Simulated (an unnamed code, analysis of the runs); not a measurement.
## From contact to tunnelling in a linear P chain

Aim: how does the conductance of a linear P chain fall as one bond is opened?

Main program and level: unnamed code; DFT RPBE, plane waves, PAW; relaxation of a chain's period, in the first sound run; inputs show where later runs differ.

Most raw output is cut from this account.

## Step 1: The structure

The cell holds 1 atom: 1 P. Cell: a = 7.500 Å, b = 7.500 Å, c = 1.990 Å, α = 90.0°, β = 90.0°, γ = 90.0°. Vacuum lies along a and b. The structure's axis is c.

## Step 2: The relaxed wire

Band widths follow the bond lengths, so the chain is relaxed first. The atoms and the third cell vector are free; the box across stays fixed as vacuum. Moments are seeded so that a magnetic state can form if it lies lower. A Fermi-Dirac smearing is set since the result may be a metal. The pressure printed is a third of the stress's trace over the whole box, vacuum included; only the stress along the axis is relaxed.

The input, input.yaml:

```yaml
crystal:
  lattice:
    - [7.5, 0.0, 0.0]
    - [0.0, 7.5, 0.0]
    - [0.0, 0.0, 1.9902]
  atoms:
    - { symbol: P, position: [0.5, 0.5, 0.0], spin: 0.3 }
magnetization:
  spin_polarized: true
kpoints:
  mp_grid: { grid: [1, 1, 41] }
scf:
  occupations: { method: fermi_dirac, width: 0.05 }
hamiltonian:
  xc: rpbe
relax:
  cell: { fix: [a, b, alpha, beta, gamma] }
  max_steps: 60
```

On the command line:

```console
dft run input.yaml --threads 4 --pin off --max-ram 8192MiB --backend cpu --events-out ev --progress --plain --runs-dir out
```

The job ended after 2.6 s (4 threads of Intel Xeon Platinum 8488C (Sapphire Rapids), shared host; peak memory 0.41 GiB; 8.8 s of CPU time).

Relaxation path:

```csv
step,energy less that of the first step (eV),largest force component (eV/Å),pressure (GPa),volume (Å³)
1,0.0000,0.0000,2.24,111.95
2,-0.1294,0.0000,0.70,116.72
3,-0.1402,0.0000,0.02,118.70
4,-0.1402,0.0000,0.06,118.58
5*,-0.1406,0.0000,0.06,118.58
```

Relaxation steps marked * repeat the geometry before them on a plane-wave basis chosen anew for their cell, so energy and pressure can jump there.

```csv
cell as run,before,after,change
c (Å),1.990,2.108,+5.9 %
```

The relaxed structure:

```
P
1.0
     7.50000    0.00000    0.00000
     0.00000    7.50000    0.00000
     0.00000    0.00000    2.10817
P
1
Direct
  0.50000 0.50000 0.00000
```

This step gave:

| Property | Result |
| --- | --- |
| energy at zero smearing | -757.9066 eV |
| cell length along the wire | 2.108 Å |

The cell's length comes to 2.108 Å with no moment.

## Step 3: Bands of the perfect wire

This step: DFT RPBE, plane waves, PAW; channels and complex bands of a perfect chain (unnamed code).

At the relaxed period the Bloch states of the perfect chain are found at each energy: those that move forward count the open channels, and those that decay describe how a disturbance dies away inside the wire itself. An energy step of 0.035 eV is under the 0.039 eV that the program asks for its thermal average at 300 K.

input.yaml, the sections that differ from step 2:

```yaml
crystal:
  lattice:
    - [7.5, 0.0, 0.0]
    - [0.0, 7.5, 0.0]
    - [0.0, 0.0, 2.1081660331]
  atoms:
    - { symbol: P, position: [0.5, 0.5, 0.0] }
kpoints:
  mp_grid: { grid: [1, 1, 38] }
output:
  transmission:
    e_range: [-2, 2]
    de: 0.035
    kmesh: [1, 1]
    reduced_basis: true
    leads: [[0, 0]]
# scf, hamiltonian: as in step 2
# magnetization: removed
# relax: removed
```

The job ended after 4 s (4 threads; peak memory 0.46 GiB; 13 s of CPU time).

This step gave:

- energy at zero smearing: -757.9087 eV
- channels at the energy nearest the Fermi level, one spin: 3
- conductance of the lead as this run defines it: 3.000 G₀
- band gap: 0 eV

The open channels of the lead, one spin stays at 3 for energy from -2 to 1.99 eV.

The slowest values at each energy, most degenerate partners merged, listed up to 1.5 1/Å. The Im kz of the slowest decaying states by energy, zero at the Fermi level:

```csv
energy (eV),decay 1 (Å⁻¹),decay 2 (Å⁻¹),decay 3 (Å⁻¹),decay 4 (Å⁻¹)
-2.000,1.24,1.40,1.49,-
-1.790,1.21,1.38,1.48,-
-1.615,1.19,1.36,1.46,-
-1.405,1.17,1.34,1.44,1.50
-1.195,1.15,1.32,1.42,1.48
-0.985,1.12,1.30,1.40,1.46
-0.810,1.10,1.28,1.39,1.44
-0.600,1.08,1.26,1.37,1.42
-0.390,1.05,1.24,1.35,1.40
-0.215,1.03,1.22,1.33,1.39
-0.005,1.000,1.20,1.31,1.36
0.205,0.972,1.17,1.29,1.34
0.415,0.943,1.15,1.26,1.32
0.590,0.918,1.13,1.24,1.31
0.800,0.887,1.10,1.22,1.28
1.010,0.855,1.08,1.20,1.26
1.185,0.827,1.06,1.18,1.24
1.395,0.793,1.03,1.16,1.22
1.605,0.756,1.00,1.13,1.20
1.815,0.718,0.974,1.11,1.17
```

By hand: the program gives 4.1323 × 10^14 S/m² over the cell's cross-section of 56.25 Å² = 5.625 × 10^-19 m², so one cell conducts 2.324 × 10^-4 S. Divided by G0 = 2e²/h = 7.748 × 10^-5 S this is 3.00 G0, a resistance of 4.30 kΩ.

At the computed energy nearest the Fermi level there are 3 channels a spin, and the thermal average gives 3.00 G₀.

## Step 4: Transmission between the leads, stretch of the bond -0.2 Å

This step: DFT RPBE, plane waves, PAW; transmission of a junction in a chain (unnamed code).

System of this step: linear P chain. The cell holds 15 atoms: 15 P. Its edges and angles: a = 7.500 Å, b = 7.500 Å, c = 31.422 Å, α = 90.0°, β = 90.0°, γ = 90.0°. Vacuum lies along a and b. The structure's axis is c.

The cell is now read as a scatterer between two semi-infinite leads, named by two sites one period apart. The scattering states in its self-consistent potential are matched to the leads' states at each energy. One point across is taken, as for a wire in vacuum.

The input, input.yaml:

```yaml
crystal:
  lattice:
    - [7.5, 0.0, 0.0]
    - [0.0, 7.5, 0.0]
    - [0.0, 0.0, 31.4224904968]
  atoms:
    - { symbol: P, position: [0.5, 0.5, 0.0] }
    - { symbol: P, position: [0.5, 0.5, 0.067090991] }
    - { symbol: P, position: [0.5, 0.5, 0.134181982] }
    - { symbol: P, position: [0.5, 0.5, 0.201272974] }
    - { symbol: P, position: [0.5, 0.5, 0.268363965] }
    - { symbol: P, position: [0.5, 0.5, 0.335454956] }
    - { symbol: P, position: [0.5, 0.5, 0.402545947] }
    - { symbol: P, position: [0.5, 0.5, 0.46327207] }
    - { symbol: P, position: [0.5, 0.5, 0.530363062] }
    - { symbol: P, position: [0.5, 0.5, 0.597454053] }
    - { symbol: P, position: [0.5, 0.5, 0.664545044] }
    - { symbol: P, position: [0.5, 0.5, 0.731636035] }
    - { symbol: P, position: [0.5, 0.5, 0.798727026] }
    - { symbol: P, position: [0.5, 0.5, 0.865818018] }
    - { symbol: P, position: [0.5, 0.5, 0.932909009] }
kpoints:
  mp_grid: { grid: [1, 1, 4] }
scf:
  occupations: { method: fermi_dirac, width: 0.05 }
hamiltonian:
  xc: rpbe
output:
  transmission:
    e_range: [-2, 2]
    de: 0.035
    kmesh: [1, 1]
    reduced_basis: true
    leads: [[14, 0]]
  dos: { projected: true, e_range: [-4, 3] }
  write_potential: true
  write_density: true
  volumetric_format: npy
```

Wall time 17 s (4 threads); peak memory 2.2 GiB.

Numbers from this step:

```yaml
energy_at_zero_smearing: -11368.2236 eV
transmission_at_the_energy_nearest_the_fermi_level_one_spin: 2.893
step_of_the_lead_s_hamiltonian: 21.7 meV
conductance_of_the_junction: 2.893 G₀
```

Table of transmission, one spin by energy, zero at the Fermi level:

```csv
energy (eV),"transmission, one spin"
-2.00,2.52
-1.90,2.56
-1.79,2.58
-1.69,2.60
-1.58,2.63
-1.48,2.67
-1.37,2.71
-1.23,2.75
-1.12,2.78
-1.02,2.79
-0.92,2.80
-0.81,2.81
-0.70,2.82
-0.60,2.84
-0.49,2.85
-0.39,2.86
-0.28,2.88
-0.18,2.89
-0.07,2.89
-0.01,2.89
0.03,2.89
0.07,2.89
0.17,2.89
0.28,2.88
0.38,2.87
0.48,2.86
0.59,2.85
0.69,2.84
0.80,2.84
0.91,2.83
1.01,2.83
1.11,2.83
1.22,2.84
1.36,2.84
1.47,2.84
1.57,2.84
1.68,2.84
1.78,2.83
1.89,2.82
1.99,2.82
```

The open channels of the lead, one spin stays at 3 for energy from -2 to 1.99 eV.

Projected DOS an atom over height of the atomic layer and energy from the Fermi level. Layers: P P P P P P P P P P P P P P P (hydrogen named only where alone); broadened by a Gaussian of 0.15 eV, since few k-points sample the long cell.

Ten even steps from '0' (0.11 states/eV) to '9' (3.00 states/eV), each cell a mean:
```
001100001100111
111111111111101
101111111101101
101110011101101
121111111121121
121111111121121
111110011111101
111111111111212
212121121212121
212121121212121
222121121222212
122131131221212
231221122132131
321331133123222
323531135323333
456521125654555
665323323566555
111139931111111
000025520000000
000000000000000
000000000000000
000000000000000
```
Columns: height of the atomic layer (Å) from 2.11 to 31.4; rows upwards: energy from the Fermi level (eV) from -3.98 to 1.47.

By hand: the program gives 3.9848 × 10^14 S/m² over the cell's cross-section of 56.25 Å² = 5.625 × 10^-19 m², so one cell conducts 2.241 × 10^-4 S. Divided by G0 = 2e²/h = 7.748 × 10^-5 S this is 2.89 G0, a resistance of 4.46 kΩ.

The conductance is 2.89 G₀, with 3 channels a spin open in the lead. The lead's Hamiltonian steps by 21.7 meV, which the program lets pass, though it counts in the error estimate.

## Step 5: Transmission between the leads, stretch of the bond 0.3 Å

The bond is now opened by 0.3 Å, the other bonds kept.

The cell differs from the one that the last finished run ended in (c 31.422 → 31.922 Å).

input.yaml, the sections that differ from step 4:

```yaml
crystal:
  lattice:
    - [7.5, 0.0, 0.0]
    - [0.0, 7.5, 0.0]
    - [0.0, 0.0, 31.9224904968]
  atoms:
    - { symbol: P, position: [0.5, 0.5, 0.0] }
    - { symbol: P, position: [0.5, 0.5, 0.066040149] }
    - { symbol: P, position: [0.5, 0.5, 0.132080298] }
    - { symbol: P, position: [0.5, 0.5, 0.198120447] }
    - { symbol: P, position: [0.5, 0.5, 0.264160597] }
    - { symbol: P, position: [0.5, 0.5, 0.330200746] }
    - { symbol: P, position: [0.5, 0.5, 0.396240895] }
    - { symbol: P, position: [0.5, 0.5, 0.471678807] }
    - { symbol: P, position: [0.5, 0.5, 0.537718956] }
    - { symbol: P, position: [0.5, 0.5, 0.603759105] }
    - { symbol: P, position: [0.5, 0.5, 0.669799254] }
    - { symbol: P, position: [0.5, 0.5, 0.735839403] }
    - { symbol: P, position: [0.5, 0.5, 0.801879553] }
    - { symbol: P, position: [0.5, 0.5, 0.867919702] }
    - { symbol: P, position: [0.5, 0.5, 0.933959851] }
# kpoints, scf, hamiltonian, output: as in step 4
```

It took 17 s on 4 threads; peak memory 2.2 GiB.

Numbers from this step:

- energy at zero smearing: -11368.3762 eV
- transmission at the energy nearest the Fermi level, one spin: 2.714
- step of the lead's Hamiltonian: 30.8 meV
- conductance of the junction: 2.714 G₀

Table of transmission, one spin by energy, zero at the Fermi level:

energy (eV), transmission, one spin and a bar from the least value:
```
    -2.00       1.94 
    -1.90       2.02 ###
    -1.79       2.06 #####
    -1.69       2.08 #####
    -1.58       2.10 ######
    -1.48       2.13 #######
    -1.37       2.19 #########
    -1.23       2.27 #############
    -1.12       2.34 ###############
    -1.02       2.39 #################
    -0.92       2.43 ###################
    -0.81       2.46 ####################
    -0.70       2.49 #####################
    -0.60       2.53 #######################
    -0.49       2.57 ########################
    -0.39       2.61 ##########################
    -0.28       2.65 ###########################
    -0.18       2.68 #############################
    -0.07       2.70 #############################
    -0.01       2.71 ##############################
     0.07       2.72 ##############################
     0.10       2.72 ##############################
     0.17       2.72 ##############################
     0.28       2.70 #############################
     0.38       2.68 #############################
     0.48       2.66 ############################
     0.59       2.63 ###########################
     0.69       2.61 ##########################
     0.80       2.60 #########################
     0.91       2.59 #########################
     1.01       2.59 #########################
     1.11       2.60 #########################
     1.22       2.61 ##########################
     1.36       2.62 ##########################
     1.47       2.62 ##########################
     1.57       2.62 ##########################
     1.68       2.62 ##########################
     1.78       2.61 ##########################
     1.89       2.60 #########################
     1.99       2.59 #########################
```

Projected DOS an atom over height of the atomic layer and energy from the Fermi level. Layers: P P P P P P P P P P P P P P P (hydrogen named only where alone); broadened by a Gaussian of 0.15 eV, since few k-points sample the long cell.

Ten even steps from '_' (0.06 states/eV) to '@' (2.21 states/eV), each cell a mean:
```
::..__..::....::..__..::......
..::::..::::::::..::::....--..
..--::..::::::::..::--....--..
....::....::::....::..........
::..--::..----..::--..::::..::
::..::::::----::::::..::::..::
--::::--..----..--::::--..--..
::::::::..----..::::::::..--..
..--..--..----..--..--..--..--
..--..--..----..--..--..--..--
==::----::====::----::==::==::
--::==::::====::::==::--::--::
--::++..--====--..++::--==::==
--++==::++====++::==++----==--
**++--==%%++++%%==--++**======
##**##@@@@====@@@@##**########
##%%%%##++::::++##%%%%########
::::....________....::::::::::
______________________________
______________________________
______________________________
______________________________
```
Columns: height of the atomic layer (Å) from 2.11 to 31.9 (not evenly spaced); rows upwards: energy from the Fermi level (eV) from -3.98 to 1.47.

The conductance is 2.71 G₀, with 3 channels a spin open in the lead. The conductance is 0.94 times that of the last run that gave one. The lead's Hamiltonian steps by 30.8 meV, which the program calls too much for a lead.

## Step 6: Landauer integrals

This step: Landauer integrals over the computed T(E), interpolated linearly between its energies (analysis of the runs above).

Conductance and thermopower are moments of T(E) over the thermal window; sliding the window along E stands for a gate that leaves T(E) rigid.

This step gave:

```yaml
conductance_at_300_k_interpolated_from_t_e: 2.714 G₀
thermopower_at_300_k: -0.2534 μV/K
lorenz_number_over_l0: 0.9981
```

T(E) held rigid; rough near sharp steps of T(E). Table of conductance at 300 K by shift of the leads' level:

shift of the leads' level (eV), conductance at 300 K (G₀) and a bar from the least value:
```
    -1.65       2.08 
    -1.55       2.11 #
    -1.45       2.14 ###
    -1.40       2.17 ####
    -1.30       2.23 #######
    -1.20       2.29 ##########
    -1.10       2.35 #############
    -1.05       2.37 ##############
    -0.95       2.42 ################
    -0.85       2.45 #################
    -0.75       2.48 ###################
    -0.65       2.51 ####################
    -0.60       2.53 #####################
    -0.50       2.57 #######################
    -0.40       2.60 #########################
    -0.30       2.64 ##########################
    -0.20       2.67 ############################
    -0.15       2.69 #############################
    -0.05       2.71 ##############################
     0.05       2.72 ##############################
     0.15       2.72 ##############################
     0.20       2.71 ##############################
     0.30       2.70 #############################
     0.40       2.68 ############################
     0.50       2.66 ###########################
     0.60       2.63 ##########################
     0.65       2.62 ##########################
     0.75       2.61 #########################
     0.85       2.60 ########################
     0.95       2.59 ########################
     1.05       2.59 ########################
     1.10       2.60 ########################
     1.20       2.60 #########################
     1.30       2.61 #########################
     1.40       2.62 #########################
     1.45       2.62 #########################
     1.55       2.62 ##########################
     1.65       2.62 #########################
```

T(E) held rigid; rough near sharp steps of T(E). Table of thermopower at 300 K by shift of the leads' level:

```csv
shift of the leads' level (eV),thermopower at 300 K (μV/K)
-1.65,-0.580
-1.55,-1.04
-1.45,-1.61
-1.40,-1.83
-1.30,-2.05
-1.20,-1.94
-1.10,-1.64
-1.05,-1.46
-0.95,-1.15
-0.85,-0.951
-0.75,-0.901
-0.65,-0.957
-0.60,-1.00
-0.50,-1.08
-0.40,-1.08
-0.30,-0.985
-0.20,-0.791
-0.15,-0.668
-0.05,-0.395
0.05,-0.113
0.15,0.152
0.20,0.271
0.30,0.470
0.40,0.599
0.50,0.640
0.60,0.590
0.65,0.535
0.75,0.380
0.85,0.195
0.95,0.0171
1.05,-0.122
1.10,-0.171
1.20,-0.221
1.30,-0.209
1.40,-0.145
1.45,-0.0985
1.55,0.0112
1.65,0.128
```

The two levels move by half the bias each and T(E) is held rigid. Table of current from the zero-bias T(E) by bias:

```csv
bias (V),current from the zero-bias T(E) (μA)
0.000,0
0.100,21.0
0.200,42.0
0.300,63.0
0.400,83.9
0.500,105
0.600,125
0.700,146
0.800,167
0.900,187
1.000,207
1.100,227
1.200,248
1.300,267
1.400,287
1.500,307
1.600,327
1.700,346
1.800,366
1.900,385
2.000,405
```

By hand, Mott's formula: S = −(π²k²T/3e) d ln T/dE, and π²k²T/3e = 7.33 μV/K × eV at 300 K. The computed T is 2.70 at -0.075 eV and 2.72 at +0.065 eV, so d ln T/dE ≈ 0.0365 per eV and S ≈ -0.268 μV/K, against -0.253 from the integrals.

The thermopower is -0.253 μV/K. The Lorenz ratio is 1.00, where the Wiedemann-Franz law gives 1. Moving the level by up to 0.1 eV either way gives -0.53 to 0.023 μV/K.

## Step 7: Transmission, stretch of the bond 0.7 Å

This step: DFT RPBE, plane waves, PAW; transmission of a junction in a chain (unnamed code).

The bond is now opened by 0.7 Å, the other bonds kept.

The cell differs from the one that the last finished run ended in (c 31.922 → 32.322 Å).

input.yaml, the sections that differ from step 5:

```yaml
crystal:
  lattice:
    - [7.5, 0.0, 0.0]
    - [0.0, 7.5, 0.0]
    - [0.0, 0.0, 32.3224904968]
  atoms:
    - { symbol: P, position: [0.5, 0.5, 0.0] }
    - { symbol: P, position: [0.5, 0.5, 0.065222884] }
    - { symbol: P, position: [0.5, 0.5, 0.130445767] }
    - { symbol: P, position: [0.5, 0.5, 0.195668651] }
    - { symbol: P, position: [0.5, 0.5, 0.260891534] }
    - { symbol: P, position: [0.5, 0.5, 0.326114418] }
    - { symbol: P, position: [0.5, 0.5, 0.391337301] }
    - { symbol: P, position: [0.5, 0.5, 0.478216932] }
    - { symbol: P, position: [0.5, 0.5, 0.543439815] }
    - { symbol: P, position: [0.5, 0.5, 0.608662699] }
    - { symbol: P, position: [0.5, 0.5, 0.673885582] }
    - { symbol: P, position: [0.5, 0.5, 0.739108466] }
    - { symbol: P, position: [0.5, 0.5, 0.804331349] }
    - { symbol: P, position: [0.5, 0.5, 0.869554233] }
    - { symbol: P, position: [0.5, 0.5, 0.934777116] }
# kpoints, scf, hamiltonian, output: as in step 5
```

Wall time 19 s (4 threads); peak memory 2.2 GiB.

The conductance is 1.63 G₀, with 3 channels a spin open in the lead. The conductance is 0.60 times that of the last run that gave one. The lead's Hamiltonian steps by 49.4 meV, which the program calls too much for a lead.

[end of part 1 of 3]

[Logs are printed without paths, hosts, clocks, repeated set-up lines and the standing remarks that a program may print on its own settings, such as how far it seeks lower states.]

[Hosts, paths, dates, database ids (printed as entryN), source tags and the programs' standing remarks are cut or masked in the printed files.]
